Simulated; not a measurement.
# MoS2 (P6_3/mmc): phonons against volume, part 2 of 4

Which modes of MoS2 drive its thermal expansion?

DFT LDA, scalar-relativistic, plane waves, PAW; PAW set soft_1.

So far. Step 2 (Probe on a coarse mesh): The start is under -5.7 GPa at this level and looks like an insulator or semiconductor on this mesh. Step 4 (Tight relaxation): The residual pressure is 6.4e-4 GPa, small enough for phonons.

The database entry behind the starting cell differs from later determinations by our own check (about 0.3 % long), so it need not match the best structure at ambient conditions.

## (5) Phonons, V/V0 1

Phonons at this volume give one point of F(V, T); meshes stay fixed along the series.

The input, input.yaml:

```yaml
crystal:
  lattice:
    - [3.1222822545, 0.0, 0.0]
    - [-1.5611411273, 2.7039757502, 0.0]
    - [0.0, 0.0, 12.076913755]
  atoms:
    - { symbol: Mo, position: [0.3333333333, 0.6666666667, 0.25] }
    - { symbol: Mo, position: [0.6666666667, 0.3333333333, 0.75] }
    - { symbol: S, position: [0.3333333333, 0.6666666667, 0.621308095] }
    - { symbol: S, position: [0.6666666667, 0.3333333333, 0.121308095] }
    - { symbol: S, position: [0.3333333333, 0.6666666667, 0.878691905] }
    - { symbol: S, position: [0.6666666667, 0.3333333333, 0.378691905] }
kpoints:
  mp_grid: { grid: [12, 12, 4] }
hamiltonian:
  xc: lda
  pseudopotentials: { kind: paw, paw: { folder: soft_1 }, xc_functional: pbe }
scf:
  occupations: { method: fixed }
  lower_state_search: "off"
output:
  eigenvalues: true
phonons:
  method: dfpt
  dielectric: true
  rigid_motions: translations
  qmesh: [3, 3, 1]
  temperatures: { t_max: 1000, t_step: 50 }
  qpath:
    path:
      - [[0.0, 0.0, 0.0], [0.5, 0.0, 0.0], [0.33333333, 0.33333333, 0.0], [0.0, 0.0, 0.0], [0.0, 0.0, 0.5], [0.5, 0.0, 0.5], [0.33333333, 0.33333333, 0.5], [0.0, 0.0, 0.5]]
      - [[0.5, 0.0, 0.5], [0.5, 0.0, 0.0]]
      - [[0.33333333, 0.33333333, 0.0], [0.33333333, 0.33333333, 0.5]]
    npoints: 10
```

The run is started by

```console
$ dft run input.yaml --threads 18 --pin off --max-ram 92160MiB --backend cuda --events-out ev --progress --plain --runs-dir out
```

Numbers of over 12 decimals in the logs are rounded to 6 here.

Log:

```text
Warning: phonons: the dynamical matrix that this run interpolates holds no multipole term above the dipole-dipole one, and a site of this crystal is no centre of inversion, so its interpolated transverse optical and acoustic branches and sound speeds can stay off near Gamma, and the density of states and the thermodynamics with them. What a run solves at a wave vector of phonons.qpoints, Gamma apart, where the deck admits one, is free of this, and under fd what a larger phonons.supercell samples
[...]
Crystal: 6 atoms, lattice volume = 101.960 Å³
Basis set: ecut = 420 eV, 1997 PW (Γ), exchange–correlation on 48×48×180 points (8 copies of the dense FFT grid, shifted against one another)
Bands: 32, of which v1, the nominal top of the filled ones, is band 26 counted from 1 (25 counted from 0)
Symmetry: 24 space group operations
k-points: 164 of 576 (irreducible under 2 space group operations, time reversal used)
[...]
SCF iter   1: F=—  HF=-13171.531419 eV  |F-HF|=—  |Δ(HF+E_count)|=         —  Δρ=6.08e-2  dr2=4.81e0  ethr=3.10e-3  ⟨swp⟩=5.3  Hψ=23650  notcnv=0  defer=420
[...]
SCF iter   2: F=—  HF=-13170.277132 eV  |F-HF|=—  |Δ(HF+E_count)|=    1.25e0  Δρ=2.71e-2  dr2=1.75e0  ethr=3.10e-3  ⟨swp⟩=3.6  Hψ=11214  notcnv=0  defer=401
[...]
SCF iter  10: F=-13169.831502 eV  HF=-13169.831502 eV  |F-HF|=2.18e-11  |Δ(HF+E_count)|=  8.53e-10  Δρ=2.46e-7  dr2=6.05e-11  ethr=1.00e-12  ⟨swp⟩=13.7  Hψ=45834  notcnv=0
SCF 1 converged in 10 iterations: F = -13169.831502 eV  dr2 = 6.05e-11
[...]
NSCF: frozen V_eff on 57 k-points, pencils in batches of 32, up to order 128
[...]
NSCF: frozen V_eff on 57 k-points
[...]
DFPT response loops at q = (0, 0, 0) (fractional): preconditioner auto → Resta (q_TF=auto, 2.439 Å⁻¹)  ε∞=9.1 (no band partly filled); β = 1.00, the filter's whole step (`scf.mixing.beta` (0.50) is not read by the response loops at its default; to damp them type it under 1.00, their step now; it binds the ground state too); Anderson in place of MSR1; while a model of the screening serves, it and β = 1 on shorter waves in the place of filter and β
[...]
DFPT response loops at Γ: preconditioner auto → Resta (q_TF=auto, 2.439 Å⁻¹)  ε∞=9.1 (no band partly filled); β = 1.00, the filter's whole step (`scf.mixing.beta` (0.50) is not read by the response loops at its default; to damp them type it under 1.00, their step now; it binds the ground state too); Broyden in place of MSR1
[...]
SCF 1 converged in 4 iterations: F = -13169.788727 eV  dr2 = 1.38e-8
[...]
SCF converged after 10 iterations
[...]
0.000000     0.221515     0.000000
        0.000000     0.000000     0.078132
  softest optical mode at Γ: 35.23 cm⁻¹; the repairs (sum rule, projections) moved no ω² at Γ by more than (0.64 cm⁻¹)²
  Born effective charges Z* (e; rows j = field, columns β = displacement):
    site 0:
        -1.15559   -0.00000   -0.00000
        -0.00000   -1.15559    0.00000
        -0.00000    0.00000   -0.83013
    site 1:
        -1.15559   -0.00000   -0.00000
        -0.00000   -1.15559    0.00000
        -0.00000    0.00000   -0.83013
    site 2:
         0.57780    0.00000   -0.00000
         0.00000    0.57780   -0.00000
        -0.00000   -0.00000    0.41506
    site 3:
         0.57780    0.00000    0.00000
         0.00000    0.57780    0.00000
         0.00000    0.00000    0.41506
    site 4:
         0.57780    0.00000    0.00000
         0.00000    0.57780    0.00000
         0.00000    0.00000    0.41506
    site 5:
         0.57780    0.00000   -0.00000
         0.00000    0.57780   -0.00000
        -0.00000   -0.00000    0.41506
  Z* charge neutrality: 6.065e-3 e pre-enforcement
  solved inside a basis spanned on kpoints, on 12×12×4 k-points, its susceptibility summed on 16×16×4: ε∞ is read to err by 6.9e-2, Z* by 1.7e-2 e (field_mesh: kpoints solves on kpoints); Z* is corrected for what the basis lacks
  optical modes at Γ without the LO–TO term, one row a degenerate level:
      ω (cm⁻¹)  modes    IR ((D/Å)²/amu)
         35.23      2             0.0000
         55.58      1             0.0000
        287.82      2             0.0000
        290.44      2             0.0000
        388.60      2             0.0000
        389.09      2             3.2063
        409.28      1             0.0000
        413.58      1             0.0000
        470.63      1             0.8273
        474.55      1             0.0000
  optical modes at Γ + LO–TO along q̂ = [1.0000, 0.0000, 0.0000]:
      ω (cm⁻¹)  modes    IR ((D/Å)²/amu)
         35.23      2             0.0000
         55.58      1             0.0000
        287.82      2             0.0000
        290.44      2             0.0000
        388.60      2             0.0000
        389.09      1             1.6031
        391.87      1             1.6031
        409.28      1             0.0000
        413.58      1             0.0000
        470.63      1             0.8273
[...]
optical modes at Γ + LO–TO along q̂ = [0.0000, 1.0000, 0.0000]:
      ω (cm⁻¹)  modes    IR ((D/Å)²/amu)
[...]
470.63      1             0.8273
        474.55      1             0.0000
  optical modes at Γ + LO–TO along q̂ = [0.0000, 0.0000, 1.0000]:
      ω (cm⁻¹)  modes    IR ((D/Å)²/amu)
         35.23      2             0.0000
         55.58      1             0.0000
        287.82      2             0.0000
        290.44      2             0.0000
        388.60      2             0.0000
        389.09      2             3.2063
        409.28      1             0.0000
        413.58      1             0.0000
        473.11      1             0.8273
        474.55      1             0.0000
--- Phonons (arbitrary-q DFPT): 3 irreducible q on the 3×3×1 mesh ---
  q = [0.0000, 0.0000, 0.0000] (star 1, of the zone-centre solve; hermiticity 3.41e-11, symmetrization 1.71e-11): -0.00 -0.00 0.00 35.23 35.23 55.58 287.82 287.82 290.44 290.44 388.60 388.60 389.09 389.09 409.28 413.58 470.63 474.55
  q = [0.0000, 0.3333, 0.0000] (star 6, 6 solved perturbations in 1638 linear systems a pass and spin channel, the states on 234 of 576 k-point pairs; hermiticity 4.42e-10, symmetrization 9.68e-13): 132.02 138.67 139.83 143.31 213.10 217.54 303.97 307.04 335.77 343.03 357.73 360.23 376.71 377.21 408.38 409.12 414.69 418.44
[...]
sum rule: each row above includes the acoustic sum rule's correction from the zone centre's row sums; it moved no ω² by more than (0.64 cm⁻¹)²
  mesh force constants: q→R imaginary residual 0.00e0; ASR residual 1.451e-4 → 0.000e0 eV/Å²; symmetrization residual 2.132e-14 eV/Å²
  interpolated dispersion: 94 rows × 18 modes
  density of states and harmonic sums: on the 24×24×5 q-mesh, interpolated from the force constants of a 3×3×1 supercell (with the dipole–dipole term)
  largest difference from the sums on the solved wave vectors: F 6.48e-2 eV, S 9.34e-5 and C_V 2.86e-5 eV/K
  zero-point energy: 0.332905 eV/cell   skipped modes (ω ≤ 0): 3   left out of the sums: 5.79e-5 of the cell's modes: C_V's classical limit lies that fraction below 3 k_B per atom; for a crystal, a wire or a layer, F and S can be off by more, and a phonons.interpolated_qmesh denser along its periods is the remedy for the sampling
```

It took 14 s on 1 × NVIDIA GB200 with 18 threads of Arm Neoverse V2, shared host; peak memory 4.3 GiB.

Numbers from this step:

```
lowest frequency on the path             : 0 cm⁻¹
zero-point energy                        : 0.3329 eV/cell
point group                              : 6/mmm
highest frequency                        : 474.6 cm⁻¹
Debye temperature from the second moment : 589 K
```

LO-TO term included. The phonon branches at the labelled points (cm⁻¹):

| point | branch 1 | branch 2 | branch 3 | branch 4 | branch 15 | branch 16 | branch 17 | branch 18 |
| --- | --- | --- | --- | --- | --- | --- | --- | --- |
| Γ | 0 | 0 | 0 | 35 | 409 | 414 | 471 | 475 |
| halfway | 101 | 104 | 112 | 118 | 415 | 420 | 428 | 430 |
| M | 162 | 165 | 168 | 178 | 396 | 396 | 414 | 414 |
| halfway | 174 | 181 | 181 | 182 | 388 | 389 | 407 | 408 |
| K | 185 | 185 | 189 | 189 | 386 | 388 | 401 | 401 |
| halfway | 115 | 121 | 133 | 139 | 413 | 418 | 418 | 419 |
| Γ | 0 | 0 | 0 | 35 | 409 | 414 | 471 | 475 |
| halfway | 13 | 13 | 21 | 32 | 410 | 413 | 473 | 474 |
| A | 25 | 25 | 25 | 25 | 411 | 411 | 474 | 474 |
| halfway | 102 | 102 | 115 | 115 | 417 | 417 | 429 | 429 |
| L | 164 | 164 | 173 | 173 | 396 | 396 | 414 | 414 |
| halfway | 178 | 178 | 182 | 182 | 388 | 388 | 407 | 407 |
| H | 184 | 184 | 191 | 191 | 387 | 387 | 401 | 401 |
| halfway | 118 | 118 | 136 | 136 | 415 | 415 | 419 | 419 |
| A | 25 | 25 | 25 | 25 | 411 | 411 | 474 | 474 |
| jump to L | 164 | 164 | 173 | 173 | 396 | 396 | 414 | 414 |
| halfway | 162 | 165 | 170 | 177 | 396 | 396 | 414 | 414 |
| M | 162 | 165 | 168 | 178 | 396 | 396 | 414 | 414 |
| jump to K | 185 | 185 | 189 | 189 | 386 | 388 | 401 | 401 |
| halfway | 185 | 185 | 190 | 190 | 386 | 388 | 401 | 401 |
| H | 184 | 184 | 191 | 191 | 387 | 387 | 401 | 401 |

Tetrahedra on 24 24 5, mean over bins of 5 cm⁻¹. Phonon density of states against wavenumber; read off at these points:

wavenumber (cm⁻¹), phonon density of states (1/cm⁻¹/cell) and a bar:
```
        2      0.000 
       18      0.001 
       28      0.002 
       42      0.006 #
       52      0.009 #
       68      0.013 ##
       78      0.014 ##
       92      0.017 ##
      108      0.020 ###
      118      0.023 ###
      132      0.028 ####
      142      0.034 #####
      158      0.050 #######
      168      0.071 ##########
      182      0.060 ########
      198      0.011 ##
      208      0.016 ##
      222      0.038 #####
      232      0.083 ###########
      248      0.000 
      258      0.000 
      272      0.000 
      282      0.000 
      298      0.050 #######
      312      0.083 ###########
      322      0.052 #######
      338      0.158 ######################
      348      0.043 ######
      358      0.130 ##################
      362      0.042 ######
      372      0.066 #########
      382      0.219 ##############################
      388      0.128 ##################
      402      0.064 #########
      412      0.191 ##########################
      428      0.014 ##
      438      0.012 ##
      452      0.010 #
      462      0.009 #
      478      0.000
```

Harmonic. Thermo, by row:

| T (K) | F_vib (meV/atom) | S (J/mol-atom/K) | C_V (J/mol-atom/K) |
| --- | --- | --- | --- |
| 0 | 55.48 | 0 | 0 |
| 50 | 55.33 | 1.002 | 2.307 |
| 100 | 54.05 | 4.238 | 7.916 |
| 150 | 50.76 | 8.519 | 13.31 |
| 200 | 45.21 | 12.89 | 16.98 |
| 250 | 37.46 | 16.95 | 19.3 |
| 300 | 27.71 | 20.61 | 20.79 |
| 350 | 16.17 | 23.89 | 21.77 |
| 400 | 3.01 | 26.84 | 22.45 |
| 450 | -11.61 | 29.52 | 22.94 |
| 500 | -27.55 | 31.96 | 23.3 |
| 550 | -44.7 | 34.19 | 23.57 |
| 600 | -62.95 | 36.25 | 23.79 |
| 650 | -82.24 | 38.16 | 23.95 |
| 700 | -102.5 | 39.94 | 24.08 |
| 750 | -123.6 | 41.61 | 24.19 |
| 800 | -145.6 | 43.17 | 24.28 |
| 850 | -168.3 | 44.65 | 24.36 |
| 900 | -191.8 | 46.04 | 24.42 |
| 950 | -216.1 | 47.36 | 24.47 |
| 1000 | -240.9 | 48.62 | 24.52 |

The modes has structure finer than the step of the table below, so its rows give means over 20 cm⁻¹, whole bins alone (the curve runs from -10 to 499 cm⁻¹). Peaks (cm⁻¹: height): Mo 178.8: 0.0436, 230.0: 0.0438, 383.6: 0.0726, 412.4: 0.0376; S 166.0: 0.0272, 230.0: 0.0239, 313.2: 0.0725, 335.6: 0.122, 354.8: 0.0927, 383.6: 0.103, 415.6: 0.118.

Phonopy on the run's constants, 21x21x5 mesh, Gaussian sigma 3.6 cm⁻¹. Table of modes by wavenumber; means over each step; values in 1/cm⁻¹/cell:

```
wavenumber (cm⁻¹)       Mo        S
                0   6.7e-5   4.5e-5
               20   7.7e-4   5.2e-4
               40  0.00350  0.00238
               60  0.00679  0.00477
               80  0.00900  0.00648
              100   0.0107  0.00780
              120   0.0129  0.00943
              140   0.0192   0.0137
              160   0.0338   0.0228
              180   0.0376   0.0206
              200   0.0114  0.00521
              220   0.0247   0.0128
              240   0.0149  0.00812
              260   6.0e-7   6.0e-7
              280   3.8e-6  0.00525
              300   1.9e-4   0.0518
              320   6.8e-4   0.0644
              340   9.4e-4   0.0941
              360  0.00535   0.0643
              380   0.0507   0.0759
              400   0.0268   0.0534
              420   0.0212   0.0628
              440  0.00468  0.00694
              460  0.00363  0.00546
              480   5.9e-4   9.0e-4
```

Born charge (rows field, columns displacement) (e), principal values of the symmetric part by kind of site:

```
atom  atoms with these values    low  middle   high   mean
 Mo1                        2  -1.16   -1.16  -0.83  -1.05
  S3                        4   0.42    0.58   0.58   0.52
```

In full for S3:

```
0.58 0.00 0.00
0.00 0.58 0.00
0.00 0.00 0.42
```

ε∞:

```
15.42  0.00  0.00
 0.00 15.42  0.00
 0.00  0.00  7.38
```

No LO-TO term. The modes at Γ (shares of kinetic energy by element, %):

```csv
mode,frequency (cm⁻¹),symmetry,Mo %,S %
1,0.0,-,60,40
2,0.0,-,60,40
3,0.0,-,60,40
4,35.2,E2g,60,40
5,35.2,E2g,60,40
6,55.6,B1g,61,39
7,287.8,E2u,0,100
8,287.8,E2u,0,100
9,290.4,E1g,0,100
10,290.4,E1g,0,100
11,388.6,-,40,60
12,388.6,-,40,60
13,389.1,-,40,60
14,389.1,-,40,60
15,409.3,B2u,0,100
16,413.6,A1g,0,100
17,470.6,A2u,40,60
18,474.6,B1g,39,61
```

Displacements in mode 4 (35.2 cm⁻¹), the largest set to 1:
```
Mo1  0.25  1.00  0.00
Mo2 -0.25 -1.00  0.00
S3  -0.25 -1.00  0.00
S4   0.25  1.00  0.00
S5  -0.25 -1.00  0.00
S6   0.25  1.00  0.00
```

Displacements in mode 9 (290.4 cm⁻¹), the largest set to 1:
```
Mo1  0.00  0.00  0.00
Mo2  0.00  0.00  0.00
S3   0.72 -1.00  0.00
S4   0.72 -1.00  0.00
S5  -0.72  1.00  0.00
S6  -0.72  1.00  0.00
```

No mode is imaginary beyond numerical noise at the solved wavevectors.

## (6) Relaxing at fixed volume, V/V0 1.015

The volume is fixed at the new value while shape and atoms relax, so that only the volume differs between members of the series.

The cell differs from the one that the last finished run ended in (a 3.122 → 3.138 Å, b 3.122 → 3.138 Å, c 12.077 → 12.137 Å).

input.yaml, the sections that differ from step 5:

```yaml
crystal:
  lattice:
    - [3.1378162528, 0.0, 0.0]
    - [-1.5689081264, 2.7174285873, 0.0]
    - [0.0, 0.0, 12.1369988921]
  atoms:
    - { symbol: Mo, position: [0.3333333333, 0.6666666667, 0.25] }
    - { symbol: Mo, position: [0.6666666667, 0.3333333333, 0.75] }
    - { symbol: S, position: [0.3333333333, 0.6666666667, 0.621308095] }
    - { symbol: S, position: [0.6666666667, 0.3333333333, 0.121308095] }
    - { symbol: S, position: [0.3333333333, 0.6666666667, 0.878691905] }
    - { symbol: S, position: [0.6666666667, 0.3333333333, 0.378691905] }
output:
  forces: true
  stress: true
  eigenvalues: true
relax:
  adjacent_minimum: "off"
  f_tol: 0.001
  max_steps: 60
  cell: { stress_tol: 0.01, fix: [volume] }
# kpoints, hamiltonian, scf: as in step 5
# phonons: removed
```

Log:

```text
[...]
Crystal: 6 atoms, lattice volume = 103.490 Å³
Basis set: ecut = 420 eV, 2009 PW (Γ)
Bands: 32, of which v1, the nominal top of the filled ones, is band 26 counted from 1 (25 counted from 0)
Symmetry: 24 space group operations
[...]
k-points: 57 of 576
[...]
cell:  # Å, volume = 103.4897 Å³
    - [3.127120, 0.0, 0.0]
    - [-1.563560, 2.708165, 0.0]
    - [0.0, 0.0, 12.220173]
  atoms:
    - { symbol: Mo, position: [0.333333, 0.666667, 0.25] }
    - { symbol: Mo, position: [0.666667, 0.333333, 0.75] }
    - { symbol: S, position: [0.333333, 0.666667, 0.622874] }
    - { symbol: S, position: [0.666667, 0.333333, 0.122874] }
    - { symbol: S, position: [0.333333, 0.666667, 0.877126] }
    - { symbol: S, position: [0.666667, 0.333333, 0.377126] }
[key lines of the parts left out:]
SCF converged after 6 iterations
Free energy (F): -13169.828633 eV
Fermi energy:    11.241280 eV
P = ⅓ Tr σ = -0.5731 GPa (-5.731 kbar)
```

Elapsed: 4.5 s, on 1 × NVIDIA GB200 with 18 threads; peak memory 1.1 GiB; 11 s of CPU time.

Relaxation path:

```csv
step,energy less that of the first step (eV),largest force component (eV/Å),pressure (GPa),volume (Å³)
1,0.0000,0.2473,-2.42,103.49
2,-0.0081,0.0650,-0.04,103.49
3,-0.0088,0.0021,-0.58,103.49
4,-0.0088,0.0032,-0.58,103.49
5,-0.0088,0.0000,-0.57,103.49
6*,-0.0088,0.0000,-0.57,103.49
```

Relaxation steps marked * repeat the geometry before them on a plane-wave basis chosen anew for their cell, so energy and pressure can jump there.

Forces are held to the 24 operations that the run works with; a distortion that breaks them can't arise in this run.

```
conventional cell, symmetrised  before   after  change
                         a (Å)   3.138   3.127  -0.3 %
                         b (Å)   3.138   3.127  -0.3 %
                         c (Å)  12.137  12.220  +0.7 %
              volume (Å³/atom)   17.25   17.25  +0.0 %
```

The atoms that moved most (Å, as changes of fractional coordinates times the final cell):

```
atom     dx     dy      dz  length
  S5  0.000  0.000  -0.019   0.019
  S4  0.000  0.000   0.019   0.019
  S6  0.000  0.000  -0.019   0.019
  S3  0.000  0.000   0.019   0.019
```

The relaxation ends with a largest force component of 2.0e-5 eV/Å.

## (7) Lattice dynamics at this volume, V/V0 1.015

Phonons at this volume give one point of F(V, T); meshes stay fixed along the series.

The input, input.yaml:

```yaml
crystal:
  lattice:
    - [3.1271195336, 0.0, 0.0]
    - [-1.5635597668, 2.7081649567, 0.0]
    - [0.0, 0.0, 12.2201732713]
  atoms:
    - { symbol: Mo, position: [0.3333333333, 0.6666666667, 0.25] }
    - { symbol: Mo, position: [0.6666666667, 0.3333333333, 0.75] }
    - { symbol: S, position: [0.3333333333, 0.6666666667, 0.6228737167] }
    - { symbol: S, position: [0.6666666667, 0.3333333333, 0.1228737167] }
    - { symbol: S, position: [0.3333333333, 0.6666666667, 0.8771262833] }
    - { symbol: S, position: [0.6666666667, 0.3333333333, 0.3771262833] }
kpoints:
  mp_grid: { grid: [12, 12, 4] }
hamiltonian:
  xc: lda
  pseudopotentials: { kind: paw, paw: { folder: soft_1 }, xc_functional: pbe }
scf:
  occupations: { method: fixed }
  lower_state_search: "off"
output:
  eigenvalues: true
phonons:
  method: dfpt
  dielectric: true
  rigid_motions: translations
  qmesh: [3, 3, 1]
  temperatures: { t_max: 1000, t_step: 50 }
  qpath:
    path:
      - [[0.0, 0.0, 0.0], [0.5, 0.0, 0.0], [0.33333333, 0.33333333, 0.0], [0.0, 0.0, 0.0], [0.0, 0.0, 0.5], [0.5, 0.0, 0.5], [0.33333333, 0.33333333, 0.5], [0.0, 0.0, 0.5]]
      - [[0.5, 0.0, 0.5], [0.5, 0.0, 0.0]]
      - [[0.33333333, 0.33333333, 0.0], [0.33333333, 0.33333333, 0.5]]
    npoints: 10
```

Log:

```text
[...]
Crystal: 6 atoms, lattice volume = 103.490 Å³
Basis set: ecut = 420 eV, 2009 PW (Γ), exchange–correlation on 48×48×180 points (8 copies of the dense FFT grid, shifted against one another)
Bands: 32, of which v1, the nominal top of the filled ones, is band 26 counted from 1 (25 counted from 0)
Symmetry: 24 space group operations
k-points: 164 of 576 (irreducible under 2 space group operations, time reversal used)
[...]
optical modes at Γ + LO–TO along q̂ = [0.0000, 1.0000, 0.0000]:
      ω (cm⁻¹)  modes    IR ((D/Å)²/amu)
[...]
optical modes at Γ + LO–TO along q̂ = [0.0000, 0.0000, 1.0000]:
      ω (cm⁻¹)  modes    IR ((D/Å)²/amu)
[...]
408.59      1             0.0000
        411.48      1             0.0000
        472.23      1             0.7112
        473.16      1             0.0000
--- Phonons (arbitrary-q DFPT): 3 irreducible q on the 3×3×1 mesh ---
[...]
interpolated dispersion: 94 rows × 18 modes
[...]
[key lines of the parts left out:]
SCF converged after 11 iterations
```

It took 14 s on 1 × NVIDIA GB200 with 18 threads; peak memory 4.3 GiB.

No mode is imaginary beyond numerical noise at the solved wavevectors. The highest zone-centre mode (no LO–TO term) moved by -0.3 % for a volume change of +1.5 %.

(Part 2 of 4 ends here.)

[Logs are printed without paths, hosts, clocks, repeated set-up lines and the standing remarks that a program may print on its own settings, such as how far it seeks lower states.]

[Hosts, paths, dates, database ids (printed as entryN), source tags and the programs' standing remarks are cut or masked in the printed files.]

[A step with changed settings may run another functional than the one named; its input shows which.]

[Of the runs on displaced cells, only some may be shown.]
